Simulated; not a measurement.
## Au(100) / 5 layers LiH / Pt(100) under bias

How much leaks through the barrier in Au(100) / 5 layers LiH / Pt(100)?

Calculated with an electronic-structure code; plane-wave DFT, PBE+D3(BJ), PAW files; relaxation of a short slab with its lowest layers held; PAW set soft_1, in the first sound run; inputs show where later runs differ.

## Step 1: The starting structure

The cell holds 18 atoms: 4 Au, 5 H, 5 Li and 4 Pt. Cell: a = 2.884 Å, b = 2.884 Å, c = 39.569 Å, α = 90.0°, β = 90.0°, γ = 90.0°. It derives from LiH and Au and Pt. Vacuum lies along c.

## Step 2: Relaxation of a short slab

The distances at the junction aren't known in advance. A short slab of four layers a side finds them cheaply; its lowest layers are held. D3(BJ) dispersion is added in case the barrier binds weakly; it also acts between the metal's atoms, where it tends to overbind.

input.yaml reads:

```yaml
crystal:
  lattice:
    - [2.8837582304, 0.0, 0.0]
    - [0.0, 2.8837582304, 0.0]
    - [0.0, 0.0, 39.5694642304]
  atoms:
    - { symbol: Au, position: [0.5, 0.5, 0.1516320758] }
    - { symbol: Au, position: [0.0, 0.0, 0.2031648686] }
    - { symbol: Au, position: [0.5, 0.5, 0.2546976613] }
    - { symbol: Au, position: [0.0, 0.0, 0.3062304541] }
    - { symbol: H, position: [0.0, 0.0, 0.3795192907] }
    - { symbol: Li, position: [0.5, 0.5, 0.3795192907] }
    - { symbol: H, position: [0.5, 0.5, 0.4311721955] }
    - { symbol: Li, position: [0.0, 0.0, 0.4311721955] }
    - { symbol: H, position: [0.0, 0.0, 0.4828251002] }
    - { symbol: Li, position: [0.5, 0.5, 0.4828251002] }
    - { symbol: H, position: [0.5, 0.5, 0.5344780049] }
    - { symbol: Li, position: [0.0, 0.0, 0.5344780049] }
    - { symbol: H, position: [0.0, 0.0, 0.5861309097] }
    - { symbol: Li, position: [0.5, 0.5, 0.5861309097] }
    - { symbol: Pt, position: [0.0, 0.0, 0.6350718222] }
    - { symbol: Pt, position: [0.5, 0.5, 0.6808985102] }
    - { symbol: Pt, position: [0.0, 0.0, 0.7267251983] }
    - { symbol: Pt, position: [0.5, 0.5, 0.7725518863] }
kpoints:
  mp_grid: { grid: [9, 9, 1] }
hamiltonian:
  xc: pbe
  dispersion: d3bj
  pseudopotentials: { kind: paw, paw: { folder: soft_1 } }
scf:
  occupations: { method: fermi_dirac, width: 0.1 }
relax:
  f_tol: 0.03
  max_steps: 80
  constraints: [{ sites: [0, 1] }]
output:
  write_potential: true
  write_density: true
  volumetric_format: npy
```

On the command line:

```bash
dft run input.yaml --threads 4 --pin off --max-ram 15360MiB --backend cpu --events-out ev --progress --plain --runs-dir out
```

Numbers of over 12 decimals in the logs are rounded to 6 here.

What it wrote:

```text
Engine: dft, x86_64-unknown-linux-gnu
Pseudopotentials: kind: paw
Pseudopotential: Au, paw, valence charge 19, recommended cutoff 420 eV (normal), soft_1/Au.paw
Pseudopotential: H, paw, valence charge 1, recommended cutoff 420 eV (normal), soft_1/H.paw
Pseudopotential: Li, paw, valence charge 3, recommended cutoff 420 eV (normal), soft_1/Li.paw
Pseudopotential: Pt, paw, valence charge 18, recommended cutoff 420 eV (normal), soft_1/Pt.paw
Functional definition: PBE
  parameter kappa = 0.804
  parameter beta = 0.066725
  exchange = pbe_x(kappa = kappa, mu = beta*pi^2/3)
  correlation = pbe_c(beta = beta)
Crystal: 18 atoms, lattice volume = 329.062 Å³
Basis set: ecut = 420 eV, 6393 PW (Γ), exchange–correlation on 40×40×540 points (8 copies of the dense FFT grid, shifted against one another)
Bands: 102, of which v1, the nominal top of the filled ones, is band 84 counted from 1 (83 counted from 0)
Symmetry: 8 space group operations
Space group: P4mm (ITA 99), of the structure as read, at distance tolerance 6.9e-5 Å
k-points: 15 of 81
Non-local potential: Au, projectors of the file, l = 0: 3, l = 1: 2, l = 2: 2, l = 3: 1
Non-local potential: H, projectors of the file, l = 0: 2, l = 1: 1
Non-local potential: Li, projectors of the file, l = 0: 3, l = 1: 2, l = 2: 1
Non-local potential: Pt, projectors of the file, l = 0: 3, l = 1: 2, l = 2: 2, l = 3: 1
PAW form: soft (Blöchl's): semilocal exchange-correlation on the pseudo side does not see the compensation charge
PAW one-centre angular grid: Au, 590 points (default); XC on 64 Gauss nodes
PAW one-centre angular grid: H, 110 points (default); XC on 64 Gauss nodes
PAW one-centre angular grid: Li, 110 points (default); XC on 96 Gauss nodes
PAW one-centre angular grid: Pt, 590 points (default); XC on 64 Gauss nodes
Initial density: superposition of atomic densities (neutral atoms: chi_scale 0, normalization atom)
Initial wavefunctions: pseudopotential atomic-orbital guess
Functional: x = pbe(κ = 0.804, μ = 0.219515), c = pbe(β = 0.066725)
SCF iter   1: F=—  HF=-103824.956359 eV  |F-HF|=—  |Δ(HF+E_count)|=         —  Δρ=9.17e-2  dr2=6.69e2  ethr=3.10e-3  ⟨swp⟩=9.6  Hψ=7176  notcnv=0  defer=20
preconditioner: auto → LDOS  [metal: Δε(μ)=0.026 eV  Ē_g=6.378 eV  σ=0.100 eV  W_gap=0.06  n_scr=82 (ndim 8)  ℏωp=19.8 eV  f_vac=0.300  D(μ)=10.05/eV (n_scr^D=72)  β→1.0]
SCF iter   2: F=—  HF=-103817.846272 eV  |F-HF|=—  |Δ(HF+E_count)|=    7.11e0  Δρ=5.02e-2  dr2=8.26e1  ethr=3.10e-3  ⟨swp⟩=3.5  Hψ=3597  notcnv=0  defer=46
SCF iter   3: F=—  HF=-103815.514495 eV  |F-HF|=—  |Δ(HF+E_count)|=    2.33e0  Δρ=2.38e-2  dr2=3.48e0  ethr=3.10e-3  ⟨swp⟩=3.0  Hψ=3292  notcnv=0  defer=83
SCF iter   4: F=—  HF=-103815.090208 eV  |F-HF|=—  |Δ(HF+E_count)|=   4.24e-1  Δρ=1.48e-2  dr2=1.21e0  ethr=2.07e-3  ⟨swp⟩=2.5  Hψ=2987  notcnv=0  defer=87
SCF iter   5: F=—  HF=-103814.766958 eV  |F-HF|=—  |Δ(HF+E_count)|=   3.23e-1  Δρ=1.95e-3  dr2=2.86e-2  ethr=7.20e-4  ⟨swp⟩=2.2  Hψ=2479  notcnv=0  defer=85
SCF iter   6: F=—  HF=-103814.761435 eV  |F-HF|=—  |Δ(HF+E_count)|=   5.52e-3  Δρ=9.20e-4  dr2=1.07e-2  ethr=1.70e-5  ⟨swp⟩=2.9  Hψ=2659  notcnv=0  defer=84
SCF iter   7: F=—  HF=-103814.760436 eV  |F-HF|=—  |Δ(HF+E_count)|=   9.99e-4  Δρ=3.43e-4  dr2=1.51e-3  ethr=6.38e-6  ⟨swp⟩=1.6  Hψ=1590  notcnv=0  defer=84
SCF iter   8: F=—  HF=-103814.760444 eV  |F-HF|=—  |Δ(HF+E_count)|=   8.19e-6  Δρ=1.35e-4  dr2=2.19e-4  ethr=8.99e-7  ⟨swp⟩=2.0  Hψ=2016  notcnv=0  defer=84
SCF iter   9: F=—  HF=-103814.760444 eV  |F-HF|=—  |Δ(HF+E_count)|=   6.83e-7  Δρ=4.28e-5  dr2=8.56e-5  ethr=1.30e-7  ⟨swp⟩=1.7  Hψ=1725  notcnv=0  defer=84
SCF iter  10: F=-103814.760433 eV  HF=-103814.760440 eV  |F-HF|=7.47e-6  |Δ(HF+E_count)|=   3.39e-6  Δρ=2.86e-5  dr2=9.03e-6  ethr=1.34e-8  ⟨swp⟩=10.7  Hψ=12877  notcnv=0
SCF 1 converged in 10 iterations: F = -103814.760433 eV  dr2 = 9.03e-6
  greatest PAW one-centre occupation: 1.000 electrons in one spin orbital (limit 2), on the Au atom at site 3 (counted from 0), in its partial waves of l = 0
relax step   1: F+E_penalty+E_count = -103814.76043282 eV  Δ(F+E_penalty+E_count) = +0.000e0 eV  max|allowed force component| = 2.119e0 eV/Å  Δτ_max = 0.0000 Å  (10 SCF iters, dr2 threshold 2.25e-5 eV, accepted)
Initial density: handed on by an earlier stage of this run
Initial wavefunctions: those handed on with the density
iter 1 solved again at ethr=1.25e-4 eV; its pass at ethr=3.10e-3 eV (dr2=2.11e-1 eV) is discarded
SCF iter   1: F=—  HF=-103815.195352 eV  |F-HF|=—  |Δ(HF+E_count)|=         —  Δρ=8.94e-3  dr2=2.03e-1  ethr=1.25e-4  ⟨swp⟩=1.3  Hψ=5431  notcnv=0  defer=83
preconditioner: auto → LDOS  [metal: Δε(μ)=0.025 eV  Ē_g=7.795 eV  σ=0.100 eV  W_gap=0.06  n_scr=82 (ndim 8)  ℏωp=19.8 eV  f_vac=0.298  D(μ)=8.16/eV (n_scr^D=26)  β→1.0]
SCF iter   2: F=—  HF=-103815.178993 eV  |F-HF|=—  |Δ(HF+E_count)|=   1.64e-2  Δρ=3.73e-3  dr2=1.15e-1  ethr=1.21e-4  ⟨swp⟩=2.1  Hψ=2792  notcnv=0  defer=83
SCF iter   3: F=—  HF=-103815.160259 eV  |F-HF|=—  |Δ(HF+E_count)|=   1.87e-2  Δρ=1.36e-3  dr2=1.61e-2  ethr=6.84e-5  ⟨swp⟩=2.0  Hψ=2653  notcnv=0  defer=87
SCF iter   4: F=—  HF=-103815.157345 eV  |F-HF|=—  |Δ(HF+E_count)|=   2.91e-3  Δρ=4.40e-4  dr2=1.66e-3  ethr=9.61e-6  ⟨swp⟩=2.7  Hψ=2482  notcnv=0  defer=87
SCF iter   5: F=—  HF=-103815.157046 eV  |F-HF|=—  |Δ(HF+E_count)|=   2.99e-4  Δρ=1.36e-4  dr2=2.30e-4  ethr=9.88e-7  ⟨swp⟩=2.5  Hψ=2203  notcnv=0  defer=87
SCF iter   6: F=-103815.156958 eV  HF=-103815.157040 eV  |F-HF|=8.23e-5  |Δ(HF+E_count)|=   6.43e-6  Δρ=6.70e-5  dr2=8.97e-5  ethr=5.95e-8  ⟨swp⟩=10.4  Hψ=13364  notcnv=0
SCF 2 converged in 6 iterations: F = -103815.156958 eV  dr2 = 8.97e-5
relax step   2: F+E_penalty+E_count = -103815.15695754 eV  Δ(F+E_penalty+E_count) = -3.965e-1 eV  max|allowed force component| = 4.108e-1 eV/Å  Δτ_max = 0.1946 Å  (6 SCF iters, dr2 threshold 1.00e-4 eV, accepted)
SCF iter   1: F=—  HF=-103815.305979 eV  |F-HF|=—  |Δ(HF+E_count)|=         —  Δρ=1.02e-2  dr2=5.98e-1  ethr=2.80e-3  ⟨swp⟩=4.7  Hψ=3707  notcnv=0  defer=64
preconditioner: auto → LDOS  [metal: Δε(μ)=0.043 eV  Ē_g=7.788 eV  σ=0.100 eV  W_gap=0.11  n_scr=82 (ndim 8)  ℏωp=19.8 eV  f_vac=0.300  D(μ)=7.75/eV (n_scr^D=26)  β→1.0]
SCF iter   2: F=—  HF=-103815.286692 eV  |F-HF|=—  |Δ(HF+E_count)|=   1.93e-2  Δρ=4.06e-3  dr2=1.61e-1  ethr=3.56e-4  ⟨swp⟩=2.1  Hψ=2635  notcnv=0  defer=94
SCF iter   3: F=—  HF=-103815.261712 eV  |F-HF|=—  |Δ(HF+E_count)|=   2.50e-2  Δρ=1.87e-3  dr2=2.82e-2  ethr=9.59e-5  ⟨swp⟩=2.1  Hψ=2498  notcnv=0  defer=94
[...]
relax step   8: F+E_penalty+E_count = -103815.54660052 eV  Δ(F+E_penalty+E_count) = -5.296e-2 eV  max|allowed force component| = 5.557e-2 eV/Å  Δτ_max = 0.1955 Å  (10 SCF iters, accepted)
relax step   9: F+E_penalty+E_count = -103815.58869386 eV  Δ(F+E_penalty+E_count) = -4.209e-2 eV  max|allowed force component| = 6.278e-2 eV/Å  Δτ_max = 0.1948 Å  (10 SCF iters, accepted)
relax step  10: F+E_penalty+E_count = -103815.62116414 eV  Δ(F+E_penalty+E_count) = -3.247e-2 eV  max|allowed force component| = 1.610e-1 eV/Å  Δτ_max = 0.1967 Å  (9 SCF iters, dr2 threshold 2.57e-6 eV, accepted)
relax step  11: F+E_penalty+E_count = -103815.64523560 eV  Δ(F+E_penalty+E_count) = -2.407e-2 eV  max|allowed force component| = 1.198e-1 eV/Å  Δτ_max = 0.1948 Å  (8 SCF iters, dr2 threshold 2.59e-5 eV, accepted)
relax step  12: F+E_penalty+E_count = -103815.65466410 eV  Δ(F+E_penalty+E_count) = -9.428e-3 eV  max|allowed force component| = 6.187e-2 eV/Å  Δτ_max = 0.1946 Å  (8 SCF iters, dr2 threshold 7.94e-6 eV, accepted)
relax step  13: F+E_penalty+E_count = -103815.64588391 eV  Δ(F+E_penalty+E_count) = +8.780e-3 eV  max|allowed force component| = 2.212e-1 eV/Å  Δτ_max = 0.1128 Å  (9 SCF iters, dr2 threshold 1.02e-6 eV, rejected (line search))
SCF iter   1: F=—  HF=-103815.680373 eV  |F-HF|=—  |Δ(HF+E_count)|=         —  Δρ=6.26e-3  dr2=1.77e-1  ethr=1.63e-3  ⟨swp⟩=3.7  Hψ=3260  notcnv=0  defer=83
preconditioner: auto → LDOS  [metal: Δε(μ)=0.040 eV  Ē_g=7.879 eV  σ=0.100 eV  W_gap=0.10  n_scr=82 (ndim 8)  ℏωp=19.8 eV  f_vac=0.338  D(μ)=8.48/eV (n_scr^D=26)  β→1.0]
SCF iter   2: F=—  HF=-103815.667003 eV  |F-HF|=—  |Δ(HF+E_count)|=   1.34e-2  Δρ=2.48e-3  dr2=5.08e-2  ethr=1.05e-4  ⟨swp⟩=2.0  Hψ=2631  notcnv=0  defer=85
SCF iter   3: F=—  HF=-103815.656883 eV  |F-HF|=—  |Δ(HF+E_count)|=   1.01e-2  Δρ=9.14e-4  dr2=7.75e-3  ethr=3.02e-5  ⟨swp⟩=2.0  Hψ=2458  notcnv=0  defer=85
SCF iter   4: F=—  HF=-103815.655896 eV  |F-HF|=—  |Δ(HF+E_count)|=   9.86e-4  Δρ=3.72e-4  dr2=1.29e-3  ethr=4.61e-6  ⟨swp⟩=2.4  Hψ=2212  notcnv=0  defer=85
SCF iter   5: F=—  HF=-103815.655819 eV  |F-HF|=—  |Δ(HF+E_count)|=   7.79e-5  Δρ=1.47e-4  dr2=2.60e-4  ethr=7.69e-7  ⟨swp⟩=2.0  Hψ=2111  notcnv=0  defer=85
SCF iter   6: F=—  HF=-103815.655807 eV  |F-HF|=—  |Δ(HF+E_count)|=   1.11e-5  Δρ=6.07e-5  dr2=3.47e-5  ethr=1.55e-7  ⟨swp⟩=2.0  Hψ=2139  notcnv=0  defer=85
SCF iter   7: F=—  HF=-103815.655481 eV  |F-HF|=—  |Δ(HF+E_count)|=   3.27e-4  Δρ=2.77e-5  dr2=1.24e-5  ethr=2.07e-8  ⟨swp⟩=2.0  Hψ=2328  notcnv=0  defer=84
SCF iter   8: F=—  HF=-103815.655481 eV  |F-HF|=—  |Δ(HF+E_count)|=   2.24e-8  Δρ=1.22e-5  dr2=2.54e-6  ethr=7.38e-9  ⟨swp⟩=2.0  Hψ=1875  notcnv=0  defer=84
SCF iter   9: F=—  HF=-103815.655481 eV  |F-HF|=—  |Δ(HF+E_count)|=   1.60e-7  Δρ=5.57e-6  dr2=2.14e-7  ethr=1.51e-9  ⟨swp⟩=1.7  Hψ=1639  notcnv=0  defer=84
SCF iter  10: F=-103815.655481 eV  HF=-103815.655481 eV  |F-HF|=3.10e-8  |Δ(HF+E_count)|=   2.45e-8  Δρ=2.59e-6  dr2=6.23e-8  ethr=5.95e-11  ⟨swp⟩=10.0  Hψ=10242  notcnv=0
SCF 14 converged in 10 iterations: F = -103815.655481 eV  dr2 = 6.23e-8
relax step  14: F+E_penalty+E_count = -103815.65548085 eV  Δ(F+E_penalty+E_count) = -8.168e-4 eV  max|allowed force component| = 8.326e-3 eV/Å  Δτ_max = 0.0238 Å  (10 SCF iters, accepted)
NSCF: frozen V_eff on 15 k-points
the band table was solved once a step of the walk had ended and its energy, with any forces and stress, was formed, with the checks that follow a solve (7986 applications of the Hamiltonian). They found nothing against the state; the energy, forces and stress were not computed again (output.eigenvalues in the input reference)
WARN: The output density's exchange-correlation potential varies sharply where the density is thin. Do not read a vacuum level from v_tot or v_xc, or from such a field of the output density. On a cell that repeats whose density bears no net charge and no dipole along the vacuum's axis use v_es (v_loc + v_h of the components); under efield.dipole_correction with no amplitude use v_es + v_field, which holds any externa [...]
SCF converged after 10 iterations
Free energy (F): -103815.655481 eV
Harris-Foulkes:  -103815.655481 eV  (|F-HF|=3.10e-8)
Internal energy: -103815.389693 eV  (E = F + TS)
E sigma→0 (E₀):  -103815.522587 eV
Entropy (-TS):   -0.265788 eV (-14.766 meV/atom)
Fermi energy:    7.300272 eV
--- Per-component energies (eV) ---
  E_band       = -3851.482898
  E_kinetic    = 4850.454460
  E_local      = -210524.474983  (includes V_loc(G=0)·N_el)
  E_nonlocal   = 1112.575693
  E_hartree    = 102951.877622
  E_xc         = -1880.042938
  E_vxc        = -2246.845695  (∫ρ·V_xc dr)
  E_paw        = -76985.713087  (= ΣΔE_a)
  E_vpaw       = -2946.959680  (= ΣTr[D̂ρ^β])
  E_aug_tail   = 0.008059  (compensation charges beyond the density's cutoff)
  E_ewald      = 76666.356693
  E_disp       = -6.431213  (pairwise vdW)
  E_smearing   = -0.265788  (= −TS)
  E_closure    = 0.000000  (closes the sum)
  Σ components = -103815.655481   (vs F -103815.655481, Δ=0.00e0)
--- Forces (eV/Å), atoms counted from 1 ---
  atom   1  Au     0.00000000     0.00000000    -0.13026783
  atom   2  Au     0.00000000     0.00000000     0.13230326
  atom   3  Au     0.00000000     0.00000000    -0.00249165
  atom   4  Au     0.00000000     0.00000000     0.00061992
  atom   5  H     -0.00000000     0.00000000    -0.00197113
  atom   6  Li     0.00000000     0.00000000     0.00253603
  atom   7  H      0.00000000     0.00000000     0.00247444
  atom   8  Li     0.00000000     0.00000000    -0.00595251
  atom   9  H      0.00000000     0.00000000    -0.00280341
  atom  10  Li     0.00000000     0.00000000     0.00661044
  atom  11  H     -0.00000000     0.00000000     0.00078022
  atom  12  Li     0.00000000     0.00000000    -0.00411550
  atom  13  H     -0.00000000     0.00000000     0.00759260
  atom  14  Li    -0.00000000     0.00000000     0.00210197
  atom  15  Pt    -0.00000000     0.00000000    -0.00832629
  atom  16  Pt     0.00000000     0.00000000     0.00026736
  atom  17  Pt     0.00000000     0.00000000     0.00007385
  atom  18  Pt     0.00000000     0.00000000     0.00049568
  max |Σ_I F_I| component: 7.26e-5 eV/Å
--- Band table (eV; the first three rows and the last of 15) ---
  k-point 0: bands = [... 80 lower, 6.0104, 6.0104, 6.0779, 6.3785, 6.7044, 7.2772, 7.3461, 7.3461, ... 14 higher]
  k-point 1: bands = [... 80 lower, 5.7427, 6.0246, 6.3871, 6.4407, 6.4693, 7.1698, 7.3054, 7.4685, ... 14 higher]
  k-point 2: bands = [... 80 lower, 6.0982, 6.1665, 6.3296, 6.3343, 6.4428, 7.1952, 7.4962, 8.0316, ... 14 higher]
  k-point 14: bands = [... 80 lower, 7.6717, 7.7953, 8.0066, 8.0858, 8.6891, 8.8073, 8.9698, 9.5456, ... 14 higher]
--- Relaxed structure (14 steps of the walk, 13 accepted, 0 SCFs on fresh bases) ---
  F+E_penalty+E_count = -103815.65548085 eV   max|allowed force component| = 8.326e-3 eV/Å
  atoms:
    - { symbol: Au, position: [0.500000, 0.500000, 0.1516320758] }
    - { symbol: Au, position: [0.0, 0.0, 0.2031648686] }
    - { symbol: Au, position: [0.500000, 0.500000, 0.255755] }
    - { symbol: Au, position: [0, 0.0, 0.308319] }
    - { symbol: H, position: [0, 0.0, 0.355411] }
    - { symbol: Li, position: [0.500000, 0.500000, 0.353442] }
    - { symbol: H, position: [0.500000, 0.500000, 0.403201] }
    - { symbol: Li, position: [0, 0.0, 0.403820] }
    - { symbol: H, position: [0, 0.0, 0.452126] }
    - { symbol: Li, position: [0.500000, 0.500000, 0.451825] }
    - { symbol: H, position: [0.500000, 0.500000, 0.501061] }
    - { symbol: Li, position: [0, 0.0, 0.499726] }
    - { symbol: H, position: [0, 0.0, 0.548405] }
    - { symbol: Li, position: [0.500000, 0.500000, 0.550548] }
    - { symbol: Pt, position: [0, 0.0, 0.590272] }
    - { symbol: Pt, position: [0.500000, 0.500000, 0.639733] }
    - { symbol: Pt, position: [0, 0.0, 0.686634] }
    - { symbol: Pt, position: [0.500000, 0.500000, 0.732610] }
```

Wall time 2.4 min (4 threads of Intel Xeon Platinum 8488C (Sapphire Rapids), shared host); peak memory 1.2 GiB.

The steps of the relaxation:

| step | energy less that of the first step (eV) | largest force component (eV/Å) |
| --- | --- | --- |
| 1 | 0.0000 | 2.1186 |
| 2 | -0.3965 | 0.4108 |
| 3 | -0.4954 | 0.8712 |
| 4 | -0.5775 | 0.1195 |
| 5 | -0.6306 | 0.1304 |
| 6 | -0.6744 | 0.2258 |
| 7 | -0.7332 | 0.0688 |
| 8 | -0.7862 | 0.0556 |
| 9 | -0.8283 | 0.0628 |
| 10 | -0.8607 | 0.1610 |
| 11 | -0.8848 | 0.1198 |
| 12 | -0.8942 | 0.0619 |
| 13 | -0.8855 | 0.2212 |
| 14 | -0.8950 | 0.0083 |

Relaxation step 13 was tried and not accepted.

The run keeps the 8 symmetry operations that it works with, so distortions that break them were not tested.

The atoms that moved most (Å):

| atom | dx | dy | dz | length |
| --- | --- | --- | --- | --- |
| Pt15 | 0.000 | 0.000 | -1.773 | 1.773 |
| Pt16 | 0.000 | 0.000 | -1.629 | 1.629 |
| Pt17 | 0.000 | 0.000 | -1.586 | 1.586 |
| Pt18 | 0.000 | 0.000 | -1.580 | 1.580 |
| H13 | 0.000 | 0.000 | -1.493 | 1.493 |
| Li14 | 0.000 | 0.000 | -1.408 | 1.408 |
| Li12 | 0.000 | 0.000 | -1.375 | 1.375 |
| H11 | 0.000 | 0.000 | -1.322 | 1.322 |

Final coordinates:

```cif
data_structure
_symmetry_space_group_name_H-M 'P 1'
_symmetry_Int_Tables_number 1
_cell_length_a 2.8838
_cell_length_b 2.8838
_cell_length_c 39.5695
_cell_angle_alpha 90.000
_cell_angle_beta 90.000
_cell_angle_gamma 90.000
_cell_volume 329.06
loop_
_atom_site_label
_atom_site_type_symbol
_atom_site_fract_x
_atom_site_fract_y
_atom_site_fract_z
_atom_site_occupancy
Au1 Au 0.50000 0.50000 0.15163 1
Au2 Au 0.00000 0.00000 0.20316 1
Au3 Au 0.50000 0.50000 0.25575 1
Au4 Au 0.00000 0.00000 0.30832 1
H5 H 0.00000 0.00000 0.35541 1
Li6 Li 0.50000 0.50000 0.35344 1
H7 H 0.50000 0.50000 0.40320 1
Li8 Li 0.00000 0.00000 0.40382 1
H9 H 0.00000 0.00000 0.45213 1
Li10 Li 0.50000 0.50000 0.45182 1
H11 H 0.50000 0.50000 0.50106 1
Li12 Li 0.00000 0.00000 0.49973 1
H13 H 0.00000 0.00000 0.54840 1
Li14 Li 0.50000 0.50000 0.55055 1
Pt15 Pt 0.00000 0.00000 0.59027 1
Pt16 Pt 0.50000 0.50000 0.63973 1
Pt17 Pt 0.00000 0.00000 0.68663 1
Pt18 Pt 0.50000 0.50000 0.73261 1
```

This step gave:

* free energy: -103815.6555 eV
* energy at zero smearing: -103815.5226 eV
* Fermi energy: 7.300 eV

One spacing between layers goes from 2.90 Å at the start to 1.79 Å. The largest force component on a free atom ends at 0.0083 eV/Å, under the tolerance of 0.03, after 14 steps.

[end of part 1 of 2]

[Logs are printed without paths, hosts, clocks, repeated set-up lines and the standing remarks that a program may print on its own settings, such as how far it seeks lower states.]

[Hosts, paths, dates, database ids (printed as entryN), source tags and the programs' standing remarks are cut or masked in the printed files.]
